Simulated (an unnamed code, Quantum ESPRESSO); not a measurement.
# From contact to tunnelling: vacuum gaps between two Al(100) faces, part 2 of 5

Wanted: T at the Fermi level along a series, and its decay constant, for vacuum gaps between two Al(100) faces.

Quantum ESPRESSO 7.5; plane-wave DFT, LDA, GBRV ultrasoft pseudopotentials; cross-check by the unnamed code with PAW datasets.

So far. Step 2 (Self-consistent run, 5 Å): The run needed 20 iterations to bring the estimated error under 1e-07 Ry; the largest force on any atom, held or free, is 0.16 eV/Å.

## (3) Transmission with pwcond.x, 5 Å

Level of this step: transmission by pwcond, lead and junction from one cell; plane-wave DFT, LDA, GBRV ultrasoft pseudopotentials (Quantum ESPRESSO).

prefixt takes both regions from one run: the lead from 0 to bdl, the scattering region from bdl to bds (units of alat). ikind = 1 puts the same lead on both sides. The program's T_tot counts both spins in a run without spin; the tables below give T per spin.

Contents of j0.cond.in:

```
&inputcond
  outdir = './out'
  prefixt = 'j0.scf'
  tran_file = 'j0.cond.dat'
  bdl = 2.8284271247
  bds = 9.5284389029
  ikind = 1
  ewind = 4.0
  epsproj = 1e-05
  nz1 = 7
  energy0 = 0.4
  denergy = -0.4
/
15
  0.00000000 0.00000000 0.01562500
  0.00000000 0.12500000 0.06250000
  0.00000000 0.25000000 0.06250000
  0.00000000 0.37500000 0.06250000
  0.00000000 0.50000000 0.03125000
  0.12500000 0.12500000 0.06250000
  0.12500000 0.25000000 0.12500000
  0.12500000 0.37500000 0.12500000
  0.12500000 0.50000000 0.06250000
  0.25000000 0.25000000 0.06250000
  0.25000000 0.37500000 0.12500000
  0.25000000 0.50000000 0.06250000
  0.37500000 0.37500000 0.06250000
  0.37500000 0.50000000 0.06250000
  0.50000000 0.50000000 0.01562500
3
```

Run with:

```console
$ OMP_NUM_THREADS=1 mpirun -n 2 pwcond.x -in j0.cond.in > j0.cond.out
```

The log of the run:

```text
[banner, memory and clock lines left out]
Program PWCOND v.7.5 starts

          URL

     ./out/j0.scf.save/

     IMPORTANT: XC functional enforced from input :
     Exchange-correlation= PZ
                           (   1   1   0   0   0   0   0)
     Any further DFT definition will be discarded
     Please, verify this is what you really want

     negative rho (up, down):  7.674E-07 0.000E+00
     Reading collected, re-writing distributed wavefunctions

===== INPUT FILE containing all the regions =====

     GEOMETRY:

     lattice parameter (alat)  =       5.3984  a.u.
     the volume                =    1499.0546 (a.u.)^3
     the cross section         =      29.1427 (a.u.)^2
     l of the unit cell        =       9.5284 (alat)
     number of atoms/cell      =           12
     number of atomic types    =            1

     crystal axes: (cart. coord. in units of alat)
               a(1) = (  1.0000  0.0000  0.0000 )
               a(2) = (  0.0000  1.0000  0.0000 )
               a(3) = (  0.0000  0.0000  9.5284 )

   Cartesian axes

     site n.     atom                  positions (alat units)
          1        Al     tau(  1)=(  0.0000  0.0000  9.5284  )
          2        Al     tau(  2)=(  0.5000  0.5000  0.7071  )
          3        Al     tau(  3)=(  0.0000  0.0000  1.4142  )
          4        Al     tau(  4)=(  0.5000  0.5000  2.1213  )
          5        Al     tau(  5)=(  0.0000  0.0000  2.8284  )
          6        Al     tau(  6)=(  0.5000  0.5000  3.5355  )
          7        Al     tau(  7)=(  0.0000  0.0000  5.2858  )
          8        Al     tau(  8)=(  0.5000  0.5000  5.9929  )
          9        Al     tau(  9)=(  0.0000  0.0000  6.7000  )
         10        Al     tau( 10)=(  0.5000  0.5000  7.4071  )
         11        Al     tau( 11)=(  0.0000  0.0000  8.1142  )
         12        Al     tau( 12)=(  0.5000  0.5000  8.8213  )

     nr1s                      =           24
     nr2s                      =           24
     nr3s                      =          216
     nr1sx                     =           24
     nr2sx                     =           24
     nr3sx                     =          216
     nr1                       =           25
     nr2                       =           25
     nr3                       =          240
     nr1x                      =           25
     nr2x                      =           25
     nr3x                      =          240

 _______________________________
  Radii of nonlocal spheres:

     type       ibeta     ang. mom.          radius (alat units)
       Al         1         0                    0.3554
       Al         2         1                    0.3554
       Al         3         2                    0.3554
----- General information -----

--- T calc. with identical leads (ikind=1) ---

     nrx                       =           24
     nry                       =           24
     nz1                       =            7

     energy0               =         4.0E-01
     denergy               =        -4.0E-01
     nenergy               =          3
     ecut2d                =         4.0E+01
     ewind                 =         4.0E+00
     epsproj               =         1.0E-05

     number of k_|| points=   15
                       cryst. coord.
        k(    1) = (   0.0000000   0.0000000), wk =   0.0156250
        k(    2) = (   0.0000000   0.1250000), wk =   0.0625000
        k(    3) = (   0.0000000   0.2500000), wk =   0.0625000
        k(    4) = (   0.0000000   0.3750000), wk =   0.0625000
        k(    5) = (   0.0000000   0.5000000), wk =   0.0312500
        k(    6) = (   0.1250000   0.1250000), wk =   0.0625000
        k(    7) = (   0.1250000   0.2500000), wk =   0.1250000
        k(    8) = (   0.1250000   0.3750000), wk =   0.1250000
        k(    9) = (   0.1250000   0.5000000), wk =   0.0625000
        k(   10) = (   0.2500000   0.2500000), wk =   0.0625000
        k(   11) = (   0.2500000   0.3750000), wk =   0.1250000
        k(   12) = (   0.2500000   0.5000000), wk =   0.0625000
        k(   13) = (   0.3750000   0.3750000), wk =   0.0625000
        k(   14) = (   0.3750000   0.5000000), wk =   0.0625000
        k(   15) = (   0.5000000   0.5000000), wk =   0.0156250
----- Information about left/right lead -----

     nocros                   =            9
     noins                    =           27
     norb                     =           45
     norbf                    =           81
     nrz                      =           64

      iorb      type   ibeta   ang. mom.   m       position (alat)
        1        1       1        0        1   taunew(   1)=(  0.0000  0.0000  0.0000)
        2        1       2        1        1   taunew(   2)=(  0.0000  0.0000  0.0000)
        3        1       2        1        2   taunew(   3)=(  0.0000  0.0000  0.0000)
        4        1       2        1        3   taunew(   4)=(  0.0000  0.0000  0.0000)
        5        1       3        2        1   taunew(   5)=(  0.0000  0.0000  0.0000)
        6        1       3        2        2   taunew(   6)=(  0.0000  0.0000  0.0000)
        7        1       3        2        3   taunew(   7)=(  0.0000  0.0000  0.0000)
        8        1       3        2        4   taunew(   8)=(  0.0000  0.0000  0.0000)
        9        1       3        2        5   taunew(   9)=(  0.0000  0.0000  0.0000)
       10        1       1        0        1   taunew(  10)=(  0.5000  0.5000  0.7071)
       11        1       2        1        1   taunew(  11)=(  0.5000  0.5000  0.7071)
       12        1       2        1        2   taunew(  12)=(  0.5000  0.5000  0.7071)
       13        1       2        1        3   taunew(  13)=(  0.5000  0.5000  0.7071)
       14        1       3        2        1   taunew(  14)=(  0.5000  0.5000  0.7071)
       15        1       3        2        2   taunew(  15)=(  0.5000  0.5000  0.7071)
       16        1       3        2        3   taunew(  16)=(  0.5000  0.5000  0.7071)
       17        1       3        2        4   taunew(  17)=(  0.5000  0.5000  0.7071)
       18        1       3        2        5   taunew(  18)=(  0.5000  0.5000  0.7071)
       19        1       1        0        1   taunew(  19)=(  0.0000  0.0000  1.4142)
       20        1       2        1        1   taunew(  20)=(  0.0000  0.0000  1.4142)
       21        1       2        1        2   taunew(  21)=(  0.0000  0.0000  1.4142)
       22        1       2        1        3   taunew(  22)=(  0.0000  0.0000  1.4142)
       23        1       3        2        1   taunew(  23)=(  0.0000  0.0000  1.4142)
       24        1       3        2        2   taunew(  24)=(  0.0000  0.0000  1.4142)
[...]
57        1       2        1        2   taunew(  57)=(  0.0000  0.0000  5.2858)
       58        1       2        1        3   taunew(  58)=(  0.0000  0.0000  5.2858)
       59        1       3        2        1   taunew(  59)=(  0.0000  0.0000  5.2858)
       60        1       3        2        2   taunew(  60)=(  0.0000  0.0000  5.2858)
       61        1       3        2        3   taunew(  61)=(  0.0000  0.0000  5.2858)
       62        1       3        2        4   taunew(  62)=(  0.0000  0.0000  5.2858)
       63        1       3        2        5   taunew(  63)=(  0.0000  0.0000  5.2858)
       64        1       1        0        1   taunew(  64)=(  0.5000  0.5000  5.9929)
       65        1       2        1        1   taunew(  65)=(  0.5000  0.5000  5.9929)
       66        1       2        1        2   taunew(  66)=(  0.5000  0.5000  5.9929)
       67        1       2        1        3   taunew(  67)=(  0.5000  0.5000  5.9929)
       68        1       3        2        1   taunew(  68)=(  0.5000  0.5000  5.9929)
       69        1       3        2        2   taunew(  69)=(  0.5000  0.5000  5.9929)
       70        1       3        2        3   taunew(  70)=(  0.5000  0.5000  5.9929)
       71        1       3        2        4   taunew(  71)=(  0.5000  0.5000  5.9929)
       72        1       3        2        5   taunew(  72)=(  0.5000  0.5000  5.9929)
       73        1       1        0        1   taunew(  73)=(  0.0000  0.0000  6.7000)
       74        1       2        1        1   taunew(  74)=(  0.0000  0.0000  6.7000)
       75        1       2        1        2   taunew(  75)=(  0.0000  0.0000  6.7000)
       76        1       2        1        3   taunew(  76)=(  0.0000  0.0000  6.7000)
       77        1       3        2        1   taunew(  77)=(  0.0000  0.0000  6.7000)
       78        1       3        2        2   taunew(  78)=(  0.0000  0.0000  6.7000)
       79        1       3        2        3   taunew(  79)=(  0.0000  0.0000  6.7000)
       80        1       3        2        4   taunew(  80)=(  0.0000  0.0000  6.7000)
       81        1       3        2        5   taunew(  81)=(  0.0000  0.0000  6.7000)
 ngper, shell number =           97          16
 ngper, n2d =           97          53
---  E-Ef =    0.4000000  k =    0.0000000   0.0000000
---  ie =          1  ik =          1
 Nchannels of the left tip =            1
 Right moving states:
   k1(2pi/a)   k2(2pi/a)   E-Ef (eV)
   0.2805080  -0.0000029   0.4000000
 Left moving states:
   k1(2pi/a)   k2(2pi/a)   E-Ef (eV)
  -0.2805080  -0.0000029   0.4000000

 to transmit
 Band j to band i transmissions and reflections:
    j         i     |T_ij|^2    |R_ij|^2

    1 -->     1     0.22792     0.77208
   Total T_j, R_j =    0.22792  0.77208

E-Ef(ev), T(x2 spins) =    0.4000000   0.4558438
---  E-Ef =    0.0000000  k =    0.0000000   0.0000000
---  ie =          2  ik =          1
 Nchannels of the left tip =            1
 Right moving states:
   k1(2pi/a)   k2(2pi/a)   E-Ef (eV)
   0.2373403  -0.0000029   0.0000000
 Left moving states:
   k1(2pi/a)   k2(2pi/a)   E-Ef (eV)
  -0.2373403  -0.0000029   0.0000000

 to transmit
 Band j to band i transmissions and reflections:
    j         i     |T_ij|^2    |R_ij|^2

    1 -->     1     0.16675     0.83325
   Total T_j, R_j =    0.16675  0.83325

E-Ef(ev), T(x2 spins) =    0.0000000   0.3334956
---  E-Ef =   -0.4000000  k =    0.0000000   0.0000000
---  ie =          3  ik =          1
 Nchannels of the left tip =            1
 Right moving states:
   k1(2pi/a)   k2(2pi/a)   E-Ef (eV)
   0.1926805  -0.0000030  -0.4000000
 Left moving states:
   k1(2pi/a)   k2(2pi/a)   E-Ef (eV)
  -0.1926805  -0.0000030  -0.4000000

 to transmit
 Band j to band i transmissions and reflections:
    j         i     |T_ij|^2    |R_ij|^2

    1 -->     1     0.11688     0.88312
   Total T_j, R_j =    0.11688  0.88312

E-Ef(ev), T(x2 spins) =   -0.4000000   0.2337548
 ngper, shell number =           95          47
 ngper, n2d =           95          51
[... further energies and points left out ...]
---  E-Ef =    0.4000000  k =    0.5000000   0.5000000
---  ie =          1  ik =         15
 Nchannels of the left tip =            2
 Right moving states:
   k1(2pi/a)   k2(2pi/a)   E-Ef (eV)
   0.2593389  -0.0000050   0.4000000
   0.2593389  -0.0000050   0.4000000
 Left moving states:
   k1(2pi/a)   k2(2pi/a)   E-Ef (eV)
  -0.2593389  -0.0000050   0.4000000
  -0.2593389  -0.0000050   0.4000000

 to transmit
 Band j to band i transmissions and reflections:
    j         i     |T_ij|^2    |R_ij|^2

    1 -->     1     0.00055     0.60122
    1 -->     2     0.00000     0.39822
   Total T_j, R_j =    0.00055  0.99945

    2 -->     1     0.00000     0.39822
    2 -->     2     0.00055     0.60122
   Total T_j, R_j =    0.00055  0.99945

E-Ef(ev), T(x2 spins) =    0.4000000   0.0022189
---  E-Ef =    0.0000000  k =    0.5000000   0.5000000
---  ie =          2  ik =         15
 Nchannels of the left tip =            4
 Right moving states:
   k1(2pi/a)   k2(2pi/a)   E-Ef (eV)
  -0.1160395   0.0000019   0.0000000
  -0.1211780  -0.0000086   0.0000000
   0.1808955  -0.0000052   0.0000000
   0.1808955  -0.0000052   0.0000000
 Left moving states:
   k1(2pi/a)   k2(2pi/a)   E-Ef (eV)
   0.1160395   0.0000019   0.0000000
   0.1211780  -0.0000086   0.0000000
  -0.1808955  -0.0000052   0.0000000
  -0.1808955  -0.0000052   0.0000000

 to transmit
 Band j to band i transmissions and reflections:
    j         i     |T_ij|^2    |R_ij|^2

    1 -->     1     0.00009     0.99991
    1 -->     2     0.00000     0.00000
    1 -->     3     0.00000     0.00000
    1 -->     4     0.00000     0.00000
   Total T_j, R_j =    0.00009  0.99991

    2 -->     1     0.00000     0.00000
    2 -->     2     0.00009     0.99991
    2 -->     3     0.00000     0.00000
    2 -->     4     0.00000     0.00000
   Total T_j, R_j =    0.00009  0.99991

    3 -->     1     0.00000     0.00000
    3 -->     2     0.00000     0.00000
    3 -->     3     0.00039     0.40292
    3 -->     4     0.00000     0.59668
   Total T_j, R_j =    0.00039  0.99961

    4 -->     1     0.00000     0.00000
    4 -->     2     0.00000     0.00000
    4 -->     3     0.00000     0.59668
    4 -->     4     0.00039     0.40292
   Total T_j, R_j =    0.00039  0.99961

E-Ef(ev), T(x2 spins) =    0.0000000   0.0019390
---  E-Ef =   -0.4000000  k =    0.5000000   0.5000000
---  ie =          3  ik =         15
 Nchannels of the left tip =            4
 Right moving states:
   k1(2pi/a)   k2(2pi/a)   E-Ef (eV)
   0.0968511  -0.0000053  -0.4000000
   0.0968511  -0.0000053  -0.4000000
  -0.2462585   0.0000019  -0.4000000
  -0.2494814  -0.0000084  -0.4000000
 Left moving states:
   k1(2pi/a)   k2(2pi/a)   E-Ef (eV)
  -0.0968511  -0.0000053  -0.4000000
  -0.0968511  -0.0000053  -0.4000000
   0.2462585   0.0000019  -0.4000000
   0.2494814  -0.0000084  -0.4000000

 to transmit
 Band j to band i transmissions and reflections:
    j         i     |T_ij|^2    |R_ij|^2

    1 -->     1     0.00028     0.15285
    1 -->     2     0.00000     0.84687
    1 -->     3     0.00000     0.00000
    1 -->     4     0.00000     0.00000
   Total T_j, R_j =    0.00028  0.99972

    2 -->     1     0.00000     0.84687
    2 -->     2     0.00028     0.15285
    2 -->     3     0.00000     0.00000
    2 -->     4     0.00000     0.00000
   Total T_j, R_j =    0.00028  0.99972

    3 -->     1     0.00000     0.00000
    3 -->     2     0.00000     0.00000
    3 -->     3     0.00011     0.99989
    3 -->     4     0.00000     0.00000
   Total T_j, R_j =    0.00011  0.99989

    4 -->     1     0.00000     0.00000
    4 -->     2     0.00000     0.00000
    4 -->     3     0.00000     0.00000
    4 -->     4     0.00011     0.99989
   Total T_j, R_j =    0.00011  0.99989

E-Ef(ev), T(x2 spins) =   -0.4000000   0.0015577
   T_tot     0.40000      0.95224E-01
   T_tot     0.00000      0.11519E+00
   T_tot    -0.40000      0.16689E+00

Note: The following floating-point exceptions are signalling: IEEE_UNDERFLOW_FLAG
Note: The following floating-point exceptions are signalling: IEEE_UNDERFLOW_FLAG
```

Numbers from this step:

| Item | Value |
| --- | --- |
| lead channels at the Fermi level, one spin | 1.703 |
| transmission at the Fermi level, one spin | 0.05760 |
| conductance | 0.05760 G₀ |

Per spin; mean over the k mesh across the current. Open channels, zone mean against energy, zero at the Fermi level:

| energy (eV) | open channels, zone mean |
| --- | --- |
| -0.400 | 1.70 |
| 0.000 | 1.70 |
| 0.400 | 1.86 |

Per spin; mean over the k mesh across the current. Transmission, zone mean against energy, zero at the Fermi level:

| energy (eV) | transmission, zone mean |
| --- | --- |
| -0.400 | 0.0834 |
| 0.000 | 0.0576 |
| 0.400 | 0.0476 |

At 0.000 eV; k in fractions of b1, b2. Transmission by k point:

| k1 | k2 | weight | t | channels |
| --- | --- | --- | --- | --- |
| 0 | 0 | 0.01562 | 0.1667 | 1 |
| 0 | 0.125 | 0.0625 | 0.1306 | 1 |
| 0 | 0.25 | 0.0625 | 0.04053 | 2 |
| 0 | 0.375 | 0.0625 | 8.83e-4 | 1 |
| 0 | 0.5 | 0.03125 | 0.02586 | 2 |
| 0.125 | 0.125 | 0.0625 | 0.09936 | 1 |
| 0.125 | 0.25 | 0.125 | 0.01833 | 2 |
| 0.125 | 0.375 | 0.125 | 0.2237 | 1 |
| 0.125 | 0.5 | 0.0625 | 0.02092 | 2 |
| 0.25 | 0.25 | 0.0625 | 3.53e-5 | 1 |
| 0.25 | 0.375 | 0.125 | 0.03226 | 2 |
| 0.25 | 0.5 | 0.0625 | 0.01066 | 2 |
| 0.375 | 0.375 | 0.0625 | 0.01161 | 3 |
| 0.375 | 0.5 | 0.0625 | 0.003499 | 2 |
| 0.5 | 0.5 | 0.01562 | 9.69e-4 | 4 |

(Continued in part 3 of 5.)

[Logs are printed without paths, hosts, clocks, repeated set-up lines and the standing remarks that a program may print on its own settings, such as how far it seeks lower states.]

[Hosts, paths, dates, database ids (printed as entryN), source tags and the programs' standing remarks are cut or masked in the printed files.]

[Maps of the electrostatic potential energy from the unnamed code leave out the sawtooth potential of an applied field or a dipole correction, so their vacuum need not be flat; planar profiles and work functions include it.]
